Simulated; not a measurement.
# Simulated STM of Rh(100)-p(2x2)-Gd, top site

Wanted: filled- and empty-state images of Rh(100)-p(2x2)-Gd, top site.

Method: plane-wave DFT, PBE, built-in PAW, in the first sound run; inputs show where later runs differ.

**1. Starting point**

The cell holds 17 atoms: 16 Rh and 1 Gd. Cell: a = 5.374 Å, b = 5.374 Å, c = 26.147 Å, α = 90.0°, β = 90.0°, γ = 90.0°. Vacuum lies along c.

**2. Relaxing the slab**

The structure is relaxed first, because levels and dipoles at a surface follow the positions of the outer atoms.

File input.yaml:

```yaml
crystal:
  lattice:
    - [5.374011537, 0.0, 0.0]
    - [0.0, 5.374011537, 0.0]
    - [0.0, 0.0, 26.1469371912]
  atoms:
    - { symbol: Rh, position: [0.25, 0.25, 0.3250858767] }
    - { symbol: Rh, position: [0.25, 0.75, 0.3250858767] }
    - { symbol: Rh, position: [0.75, 0.25, 0.3250858767] }
    - { symbol: Rh, position: [0.75, 0.75, 0.3250858767] }
    - { symbol: Rh, position: [0.0, 0.0, 0.3977521315] }
    - { symbol: Rh, position: [0.0, 0.5, 0.3977521315] }
    - { symbol: Rh, position: [0.5, 0.0, 0.3977521315] }
    - { symbol: Rh, position: [0.5, 0.5, 0.3977521315] }
    - { symbol: Rh, position: [0.25, 0.25, 0.4704183863] }
    - { symbol: Rh, position: [0.25, 0.75, 0.4704183863] }
    - { symbol: Rh, position: [0.75, 0.25, 0.4704183863] }
    - { symbol: Rh, position: [0.75, 0.75, 0.4704183863] }
    - { symbol: Rh, position: [0.0, 0.0, 0.5430846411] }
    - { symbol: Rh, position: [0.0, 0.5, 0.5430846411] }
    - { symbol: Rh, position: [0.5, 0.0, 0.5430846411] }
    - { symbol: Rh, position: [0.5, 0.5, 0.5430846411] }
    - { symbol: Gd, position: [0.0, 0.0, 0.6749141233], spin: 7.0 }
magnetization:
  spin_polarized: true
kpoints:
  mp_grid: { grid: [5, 5, 1] }
hamiltonian:
  xc: pbe
scf:
  occupations: { method: fermi_dirac, width: 0.1 }
  convergence: { dr2_threshold: 1.0e-08 }
efield:
  axis: 3
  dipole_correction: true
  ramp_position: 0.97
  ramp_width: 0.06
relax:
  f_tol: 0.015
  max_steps: 90
  constraints: [{ sites: [0, 1, 2, 3, 4, 5, 6, 7] }]
output:
  write_potential: true
  write_density: true
  volumetric_format: npy
```

Started as:

```bash
$ dft run input.yaml --threads 4 --pin off --max-ram 12288MiB --backend cpu --events-out ev --progress --plain --runs-dir out
```

Numbers of over 12 decimals in the logs are rounded to 6 here.

The program printed:

```text
Engine: dft, aarch64-unknown-linux-gnu
Pseudopotentials: kind: paw
Pseudopotential: Rh, paw, valence charge 17, recommended cutoff 420 eV (normal), Rh.paw
Pseudopotential: Gd, paw, valence charge 18, recommended cutoff 420 eV (normal), Gd.paw
Functional definition: PBE
  parameter kappa = 0.804
  parameter beta = 0.066725
  exchange = pbe_x(kappa = kappa, mu = beta*pi^2/3)
  correlation = pbe_c(beta = beta)
Crystal: 17 atoms, lattice volume = 755.124 Å³
Basis set: ecut = 420 eV, 14703 PW (Γ), exchange–correlation on 72×72×360 points (8 copies of the dense FFT grid, shifted against one another)
Bands: 179, of which v1, the nominal top of the filled ones, is band 145 counted from 1 (144 counted from 0)
Symmetry: 8 space group operations
k-points: 6 of 25
Non-local potential: Rh, projectors of the file, l = 0: 3, l = 1: 2, l = 2: 2, l = 3: 1
Non-local potential: Gd, projectors of the file, l = 0: 3, l = 1: 2, l = 2: 2, l = 3: 3
PAW form: soft (Blöchl's): semilocal exchange-correlation on the pseudo side does not see the compensation charge
PAW one-centre angular grid: Rh, 590 points (default); XC on 64 Gauss nodes
PAW one-centre angular grid: Gd, 590 points (default); XC on 64 Gauss nodes
Initial density: superposition of atomic densities (neutral atoms: chi_scale 0, normalization atom)
Starting moments: Σ|m| = 7 μB on 1 of 17 sites
Initial wavefunctions: pseudopotential atomic-orbital guess
Functional: x = pbe(κ = 0.804, μ = 0.219515), c = pbe(β = 0.066725)
SCF iter   1: F=—  HF=-111779.576694 eV  |F-HF|=—  |Δ(HF+E_count)|=         —  Δρ=2.60e-2 (↑2.57e-2 ↓2.60e-2)  dr2=6.83e1  dr2_m=1.44e-1  M=6.827 μB ∫|m|=6.859 μB  β_m=1.00  ethr=3.10e-3  p=0.000 e·Å  D=1.71e-7 V/Å  ΔV_dip=-0.00 eV  dr2_dipole=1.92e1  V_vac-E_F(+/−)=5.75/5.75 eV  ⟨swp⟩=7.6  Hψ=8862  notcnv=0  defer=18
Mixer restart at iter 1: flushing history
efield: sawtooth ramp at fractional position 0.9700 (set: `efield.ramp_position`, or a place that a band, a saddle search or an elastic batch's reference lends), width 0.0600; the density the first Hamiltonian is built on has a dipole p = 0.000 e·Å; the dipole correction subtracts the counter field D = 1.71e-7 V/Å, which shifts the + side's vacuum level by -0.00 eV against the − side's; the planar-averaged density in the ramp window peaks in size at 2.9e-6 e/Å³
preconditioner: auto → LDOS  [metal: Δε(μ)=0.030 eV  Ē_g=5.892 eV  σ=0.100 eV  W_gap=0.08  n_scr=138 (ndim 8)  ℏωp=17.1 eV  f_vac=0.573  D(μ)=27.11/eV (n_scr^D=200)]
spin=Collinear: LDOS preconditioning applied to the charge; magnetization (m = ρ↑ − ρ↓) channel mixes plain (no charge-response kernel on spin).
SCF iter   2: F=—  HF=-111770.186090 eV  |F-HF|=—  |Δ(HF+E_count)|=    9.39e0  Δρ=1.29e-2 (↑1.29e-2 ↓1.13e-2)  dr2=7.97e0  dr2_m=6.75e-2  M=6.802 μB ∫|m|=6.856 μB  β_m=0.36  ethr=3.10e-3  p=0.445 e·Å  D=1.07e-1 V/Å  ΔV_dip=-2.79 eV  dr2_dipole=1.30e0  V_vac-E_F(+/−)=2.76/5.55 eV  ⟨swp⟩=4.0  Hψ=4195  notcnv=0  defer=70
density mixer auto → msr1: a metal under ldos (density of states about μ 3.07 of a free-electron gas's, 138 screened modes)
SCF iter   3: F=—  HF=-111769.283173 eV  |F-HF|=—  |Δ(HF+E_count)|=   9.03e-1  Δρ=8.05e-3 (↑8.05e-3 ↓6.62e-3)  dr2=7.01e0  dr2_m=1.55e-1  M=6.790 μB ∫|m|=6.919 μB  β_m=0.55  ethr=2.75e-3  p=0.588 e·Å  D=1.41e-1 V/Å  ΔV_dip=-3.68 eV  dr2_dipole=4.79e0  V_vac-E_F(+/−)=1.73/5.42 eV  ⟨swp⟩=3.2  Hψ=3626  notcnv=0  defer=47
SCF iter   4: F=—  HF=-111769.117537 eV  |F-HF|=—  |Δ(HF+E_count)|=   1.66e-1  Δρ=3.92e-3 (↑3.88e-3 ↓3.92e-3)  dr2=6.88e-1  dr2_m=2.39e-2  M=6.757 μB ∫|m|=6.883 μB  β_m=0.55  ethr=2.42e-3  p=0.462 e·Å  D=1.11e-1 V/Å  ΔV_dip=-2.89 eV  dr2_dipole=3.01e-1  V_vac-E_F(+/−)=2.37/5.27 eV  ⟨swp⟩=2.6  Hψ=2506  notcnv=0  defer=46
SCF iter   5: F=—  HF=-111769.074142 eV  |F-HF|=—  |Δ(HF+E_count)|=   4.34e-2  Δρ=1.62e-3 (↑1.62e-3 ↓1.29e-3)  dr2=1.55e-1  dr2_m=2.07e-3  M=6.792 μB ∫|m|=6.931 μB  β_m=0.59  ethr=2.37e-4  p=0.367 e·Å  D=8.81e-2 V/Å  ΔV_dip=-2.30 eV  dr2_dipole=3.45e-2  V_vac-E_F(+/−)=2.89/5.19 eV  ⟨swp⟩=2.7  Hψ=3492  notcnv=0  defer=45
SCF iter   6: F=—  HF=-111769.086758 eV  |F-HF|=—  |Δ(HF+E_count)|=   1.26e-2  Δρ=5.83e-4 (↑5.83e-4 ↓5.78e-4)  dr2=9.90e-2  dr2_m=3.41e-4  M=6.800 μB ∫|m|=6.968 μB  β_m=0.64  ethr=5.35e-5  p=0.327 e·Å  D=7.84e-2 V/Å  ΔV_dip=-2.05 eV  dr2_dipole=5.11e-2  V_vac-E_F(+/−)=3.07/5.12 eV  ⟨swp⟩=2.1  Hψ=3571  notcnv=0  defer=42
SCF iter   7: F=—  HF=-111769.087270 eV  |F-HF|=—  |Δ(HF+E_count)|=   5.12e-4  Δρ=2.64e-4 (↑1.95e-4 ↓2.64e-4)  dr2=2.38e-2  dr2_m=7.83e-5  M=6.810 μB ∫|m|=7.006 μB  β_m=0.80  ethr=3.41e-5  p=0.321 e·Å  D=7.69e-2 V/Å  ΔV_dip=-2.01 eV  dr2_dipole=1.27e-2  V_vac-E_F(+/−)=3.08/5.09 eV  ⟨swp⟩=1.2  Hψ=2258  notcnv=0  defer=43
SCF iter   8: F=—  HF=-111769.087741 eV  |F-HF|=—  |Δ(HF+E_count)|=   4.71e-4  Δρ=1.24e-4 (↑1.24e-4 ↓9.13e-5)  dr2=5.05e-3  dr2_m=2.62e-5  M=6.813 μB ∫|m|=7.044 μB  β_m=0.80  ethr=8.22e-6  p=0.328 e·Å  D=7.87e-2 V/Å  ΔV_dip=-2.06 eV  dr2_dipole=3.06e-3  V_vac-E_F(+/−)=3.01/5.07 eV  ⟨swp⟩=1.9  Hψ=2504  notcnv=0  defer=43
SCF iter   9: F=—  HF=-111769.087773 eV  |F-HF|=—  |Δ(HF+E_count)|=   3.20e-5  Δρ=8.37e-5 (↑8.37e-5 ↓5.74e-5)  dr2=1.67e-3  dr2_m=1.09e-5  M=6.810 μB ∫|m|=7.055 μB  β_m=0.70  ethr=1.74e-6  p=0.330 e·Å  D=7.90e-2 V/Å  ΔV_dip=-2.06 eV  dr2_dipole=9.15e-4  V_vac-E_F(+/−)=3.00/5.07 eV  ⟨swp⟩=1.4  Hψ=2233  notcnv=0  defer=43
SCF iter  10: F=—  HF=-111769.087727 eV  |F-HF|=—  |Δ(HF+E_count)|=   4.57e-5  Δρ=3.90e-5 (↑3.12e-5 ↓3.90e-5)  dr2=9.51e-5  dr2_m=4.97e-6  M=6.808 μB ∫|m|=7.062 μB  β_m=0.85  ethr=5.76e-7  p=0.328 e·Å  D=7.87e-2 V/Å  ΔV_dip=-2.06 eV  dr2_dipole=4.87e-5  V_vac-E_F(+/−)=3.01/5.07 eV  ⟨swp⟩=1.6  Hψ=2333  notcnv=0  defer=43
SCF iter  11: F=—  HF=-111769.087738 eV  |F-HF|=—  |Δ(HF+E_count)|=   1.11e-5  Δρ=3.51e-5 (↑3.45e-5 ↓3.51e-5)  dr2=1.62e-4  dr2_m=2.84e-6  M=6.804 μB ∫|m|=7.071 μB  β_m=0.85  ethr=3.28e-8  p=0.326 e·Å  D=7.82e-2 V/Å  ΔV_dip=-2.04 eV  dr2_dipole=6.92e-5  V_vac-E_F(+/−)=3.02/5.07 eV  ⟨swp⟩=2.9  Hψ=4153  notcnv=0  defer=43
SCF iter  12: F=—  HF=-111769.087735 eV  |F-HF|=—  |Δ(HF+E_count)|=   3.17e-6  Δρ=1.68e-5 (↑1.68e-5 ↓1.48e-5)  dr2=3.16e-6  dr2_m=1.00e-6  M=6.801 μB ∫|m|=7.075 μB  β_m=0.93  ethr=3.28e-8  p=0.326 e·Å  D=7.82e-2 V/Å  ΔV_dip=-2.05 eV  dr2_dipole=1.62e-7  V_vac-E_F(+/−)=3.02/5.07 eV  ⟨swp⟩=1.9  Hψ=2352  notcnv=0  defer=43
[...]
SCF iter   5: F=—  HF=-111771.816796 eV  |F-HF|=—  |Δ(HF+E_count)|=   1.89e-5  Δρ=1.87e-5 (↑1.87e-5 ↓1.85e-5)  dr2=1.04e-5  dr2_m=9.91e-7  M=6.948 μB ∫|m|=7.401 μB  β_m=0.72  ethr=1.39e-8  p=0.419 e·Å  D=1.00e-1 V/Å  ΔV_dip=-2.63 eV  dr2_dipole=6.85e-7  V_vac-E_F(+/−)=2.47/5.09 eV  ⟨swp⟩=2.8  Hψ=3645  notcnv=0  defer=66
SCF iter   6: F=—  HF=-111771.816807 eV  |F-HF|=—  |Δ(HF+E_count)|=   1.08e-5  Δρ=8.49e-6 (↑8.49e-6 ↓8.24e-6)  dr2=1.18e-6  dr2_m=3.18e-7  M=6.947 μB ∫|m|=7.402 μB  β_m=0.77  ethr=3.57e-9  p=0.419 e·Å  D=1.00e-1 V/Å  ΔV_dip=-2.63 eV  dr2_dipole=6.37e-9  V_vac-E_F(+/−)=2.47/5.09 eV  ⟨swp⟩=2.0  Hψ=3176  notcnv=0  defer=66
SCF iter   7: F=—  HF=-111771.816807 eV  |F-HF|=—  |Δ(HF+E_count)|=   6.44e-8  Δρ=3.86e-6 (↑3.42e-6 ↓3.86e-6)  dr2=3.84e-7  dr2_m=2.61e-8  M=6.947 μB ∫|m|=7.402 μB  β_m=0.69  ethr=4.08e-10  p=0.419 e·Å  D=1.00e-1 V/Å  ΔV_dip=-2.63 eV  dr2_dipole=4.83e-9  V_vac-E_F(+/−)=2.46/5.09 eV  ⟨swp⟩=3.2  Hψ=4854  notcnv=0  defer=66
SCF iter   8: F=—  HF=-111771.816807 eV  |F-HF|=—  |Δ(HF+E_count)|=   2.94e-7  Δρ=1.82e-6 (↑1.82e-6 ↓1.79e-6)  dr2=7.51e-8  dr2_m=1.18e-8  M=6.947 μB ∫|m|=7.403 μB  β_m=0.65  ethr=1.33e-10  p=0.419 e·Å  D=1.00e-1 V/Å  ΔV_dip=-2.63 eV  dr2_dipole=1.88e-10  V_vac-E_F(+/−)=2.46/5.09 eV  ⟨swp⟩=2.1  Hψ=3774  notcnv=0  defer=66
SCF iter   9: F=—  HF=-111771.816807 eV  |F-HF|=—  |Δ(HF+E_count)|=   1.58e-7  Δρ=1.16e-6 (↑1.16e-6 ↓9.58e-7)  dr2=7.28e-9  dr2_m=6.51e-9  M=6.947 μB ∫|m|=7.403 μB  β_m=0.72  ethr=2.59e-11  p=0.419 e·Å  D=1.00e-1 V/Å  ΔV_dip=-2.63 eV  dr2_dipole=6.97e-12  V_vac-E_F(+/−)=2.46/5.09 eV  ⟨swp⟩=2.2  Hψ=3379  notcnv=0  defer=66
SCF iter  10: F=-111771.816807 eV  HF=-111771.816807 eV  |F-HF|=1.60e-9  |Δ(HF+E_count)|=   3.56e-8  Δρ=8.14e-7 (↑7.02e-7 ↓8.14e-7)  dr2=4.21e-9  dr2_m=3.40e-9  M=6.947 μB ∫|m|=7.403 μB  ethr=2.51e-12  p=0.419 e·Å  D=1.00e-1 V/Å  ΔV_dip=-2.63 eV  dr2_dipole=9.72e-12  V_vac-E_F(+/−)=2.46/5.09 eV  ⟨swp⟩=6.3  Hψ=14687  notcnv=0
SCF 9 converged in 10 iterations: F = -111771.816807 eV  dr2 = 4.21e-9
relax step   9: F+E_penalty+E_count = -111771.81680723 eV  Δ(F+E_penalty+E_count) = -3.771e-3 eV  max|allowed force component| = 1.065e-2 eV/Å  Δτ_max = 0.0198 Å  (10 SCF iters, accepted)
NSCF: frozen V_eff on 6 k-points
the band table was solved once a step of the walk had ended and its energy, with any forces and stress, was formed, with the checks that follow a solve (9009 applications of the Hamiltonian). They found nothing against the state; the energy, forces and stress were not computed again (output.eigenvalues in the input reference)
WARN: The output density's exchange-correlation potential varies sharply where the density is thin. Do not read a vacuum level from v_tot or v_xc, or from such a field of the output density. On a cell that repeats whose density bears no net charge and no dipole along the vacuum's axis use v_es (v_loc + v_h of the components); under efield.dipole_correction with no amplitude use v_es + v_field, which holds any externa [...]
SCF converged after 10 iterations
Magnetization: 6.9468 μB (148.4734 up, 141.5266 down)
Absolute magnetization: 7.4012 μB (∫|ρ↑−ρ↓|, with the PAW one-centre terms)
Spin contamination: 1.3055 ħ² per cell (⟨S²⟩ above its minimum at these occupations)
Per-site moments (μB) at R_I (Å): [(0.00481681, 1.108390), (0.00481681, 1.108390), (0.00481681, 1.108390), (0.00481681, 1.108390), (-0.0003779, 1.108390), (0.00769432, 1.108390), (0.00769432, 1.108390), (0.0098104, 1.108390), (-0.020143, 1.075577), (-0.020143, 1.075577), (-0.020143, 1.075577), (-0.020143, 1.075577), (-0.030801, 0.950591), (-0.044917, 1.108412), (-0.044917, 1.108412), (-0.00447921, 1.108412), (6.700384, 0.950591)]
Free energy (F): -111771.816807 eV
Harris-Foulkes:  -111771.816807 eV  (|F-HF|=1.60e-9)
Internal energy: -111770.915737 eV  (E = F + TS)
E sigma→0 (E₀):  -111771.366272 eV
Entropy (-TS):   -0.901070 eV (-53.004 meV/atom)
Fermi energy:    4.598515 eV
Dipole field:    D = 0.100477 V/Å  (p = 0.419299 e·Å, saw-weighted, corrected)
Work function:   Φ+ = 2.4649 eV   Φ− = 5.0921 eV
Levels:          The Fermi level and band energies are counted from a zero that moves with the ramp; work functions are not
--- Per-component energies (eV) ---
  E_band       = -6272.744587
  E_kinetic    = 9557.643682
  E_local      = -560120.908984  (includes V_loc(G=0)·N_el)
  E_nonlocal   = 5988.435120
  E_hartree    = 273703.124889
  E_xc         = -3767.330263
  E_vxc        = -4687.636022  (∫ρ·V_xc dr)
  E_paw        = -63850.744737  (= ΣΔE_a)
  E_vpaw       = -4457.103993  (= ΣTr[D̂ρ^β])
  E_aug_tail   = 0.013832  (compensation charges beyond the density's cutoff)
  E_efield     = 0.021065  (sawtooth field / dipole correction)
  E_vefield    = 40.554956  (∫n·V_field dr)
  E_ewald      = 226718.829660
  E_smearing   = -0.901070  (= −TS)
  E_closure    = -0.000000  (closes the sum)
  Σ components = -111771.816807   (vs F -111771.816807, Δ=0.00e0)
--- Forces (eV/Å), atoms counted from 1 ---
  atom   1  Rh    -0.00728386    -0.00728386     0.28902768
  atom   2  Rh    -0.00728386     0.00728386     0.28902768
  atom   3  Rh     0.00728386    -0.00728386     0.28902768
  atom   4  Rh     0.00728386     0.00728386     0.28902768
  atom   5  Rh     0.00000000     0.00000000    -0.09286938
  atom   6  Rh     0.00000000     0.00000000    -0.22849821
  atom   7  Rh     0.00000000     0.00000000    -0.22849821
  atom   8  Rh    -0.00000000     0.00000000    -0.61101045
  atom   9  Rh     0.00037404     0.00037404    -0.00839385
  atom  10  Rh     0.00037404    -0.00037404    -0.00839385
  atom  11  Rh    -0.00037404     0.00037404    -0.00839385
  atom  12  Rh    -0.00037404    -0.00037404    -0.00839385
  atom  13  Rh     0.00000000     0.00000000     0.00596871
  atom  14  Rh     0.00000000     0.00000000     0.00941400
  atom  15  Rh    -0.00000000     0.00000000     0.00941400
  atom  16  Rh     0.00000000     0.00000000     0.01064681
  atom  17  Gd     0.00000000     0.00000000     0.00292722
  max |Σ_I F_I| component: 2.98e-5 eV/Å
--- Band table (eV; the first three rows and the last of 12) ---
  k-point 0 ↑: bands = [... 141 lower, 4.4810, 4.4810, 4.5454, 4.5454, 4.7274, 4.8832, 4.9734, 4.9734, ... 30 higher]
  k-point 1 ↑: bands = [... 141 lower, 4.3980, 4.5420, 4.5945, 4.6218, 4.7191, 4.7556, 4.7988, 4.8195, ... 30 higher]
  k-point 2 ↑: bands = [... 141 lower, 3.9094, 4.1356, 4.3024, 4.3750, 4.4372, 4.5058, 4.5662, 4.5862, ... 30 higher]
  k-point 5 ↓: bands = [... 141 lower, 4.2131, 4.3060, 4.3257, 4.3765, 4.3784, 4.3875, 4.6995, 4.8402, ... 30 higher]
--- Relaxed structure (9 steps of the walk, 9 accepted, 0 SCFs on fresh bases) ---
  F+E_penalty+E_count = -111771.81680723 eV   max|allowed force component| = 1.065e-2 eV/Å
  atoms:
    - { symbol: Rh, position: [0.25, 0.25, 0.325086] }
    - { symbol: Rh, position: [0.25, 0.75, 0.325086] }
    - { symbol: Rh, position: [0.75, 0.25, 0.325086] }
    - { symbol: Rh, position: [0.75, 0.75, 0.325086] }
    - { symbol: Rh, position: [0.0, 0.0, 0.397752] }
    - { symbol: Rh, position: [0.0, 0.5, 0.397752] }
    - { symbol: Rh, position: [0.5, 0.0, 0.397752] }
    - { symbol: Rh, position: [0.5, 0.5, 0.397752] }
    - { symbol: Rh, position: [0.254987, 0.254987, 0.472049] }
    - { symbol: Rh, position: [0.254987, 0.745013, 0.472049] }
    - { symbol: Rh, position: [0.745013, 0.254987, 0.472049] }
    - { symbol: Rh, position: [0.745013, 0.745013, 0.472049] }
    - { symbol: Rh, position: [0, 0.0, 0.538769] }
    - { symbol: Rh, position: [0, 0.5, 0.546954] }
    - { symbol: Rh, position: [0.5, 0.0, 0.546954] }
    - { symbol: Rh, position: [0.5, 0.5, 0.546306] }
    - { symbol: Gd, position: [0, 0.0, 0.626904] }
```

It took 16 min on 4 threads of Arm Neoverse V1, shared host; peak memory 3.1 GiB; 59 min of CPU time.

Step by step:

| step | energy less that of the first step (eV) | largest force component (eV/Å) |
| --- | --- | --- |
| 1 | 0.0000 | 1.9516 |
| 2 | -0.4883 | 2.2853 |
| 3 | -0.9910 | 2.5693 |
| 4 | -1.6035 | 2.7074 |
| 5 | -2.1184 | 2.4681 |
| 6 | -2.5403 | 1.1533 |
| 7 | -2.6900 | 0.7091 |
| 8 | -2.7253 | 0.2226 |
| 9 | -2.7290 | 0.0106 |

The run keeps the 8 symmetry operations that it works with, so distortions that break them were not tested.

The atoms that moved most (Å):

| atom | dx | dy | dz | length |
| --- | --- | --- | --- | --- |
| Gd17 | 0.000 | 0.000 | -1.255 | 1.255 |
| Rh13 | 0.000 | 0.000 | -0.113 | 0.113 |
| Rh15 | 0.000 | 0.000 | 0.101 | 0.101 |
| Rh14 | 0.000 | 0.000 | 0.101 | 0.101 |
| Rh16 | 0.000 | 0.000 | 0.084 | 0.084 |
| Rh9 | 0.027 | 0.027 | 0.043 | 0.057 |
| Rh11 | -0.027 | 0.027 | 0.043 | 0.057 |
| Rh10 | 0.027 | -0.027 | 0.043 | 0.057 |

Numbers from this step:

```
energy at zero smearing        : -111771.3663 eV
total moment                   : 6.947 μB
work function, upper face      : 2.465 eV
work function, lower face      : 5.092 eV
dipole along the normal        : 0.4193 e·Å
step between the vacuum levels : -2.627 eV
```

Site moment by atom:

| atom | site moment (μB) |
| --- | --- |
| Rh1 | 0.00 |
| Rh2 | 0.00 |
| Rh3 | 0.00 |
| Rh4 | 0.00 |
| Rh5 | 0.00 |
| Rh6 | 0.01 |
| Rh7 | 0.01 |
| Rh8 | 0.01 |
| Rh9 | -0.02 |
| Rh10 | -0.02 |
| Rh11 | -0.02 |
| Rh12 | -0.02 |
| Rh13 | -0.03 |
| Rh14 | -0.04 |
| Rh15 | -0.04 |
| Rh16 | 0.00 |
| Gd17 | 6.70 |

The relaxation took 9 steps and lowered the energy by 2.7 eV; the largest force on the free atoms ends at 0.011 eV/Å.

The work function of the upper face is 2.46 eV.

(Part 1 of 3 ends here.)

[Logs are printed without paths, hosts, clocks, repeated set-up lines and the standing remarks that a program may print on its own settings, such as how far it seeks lower states.]

[Hosts, paths, dates, database ids (printed as entryN), source tags and the programs' standing remarks are cut or masked in the printed files.]
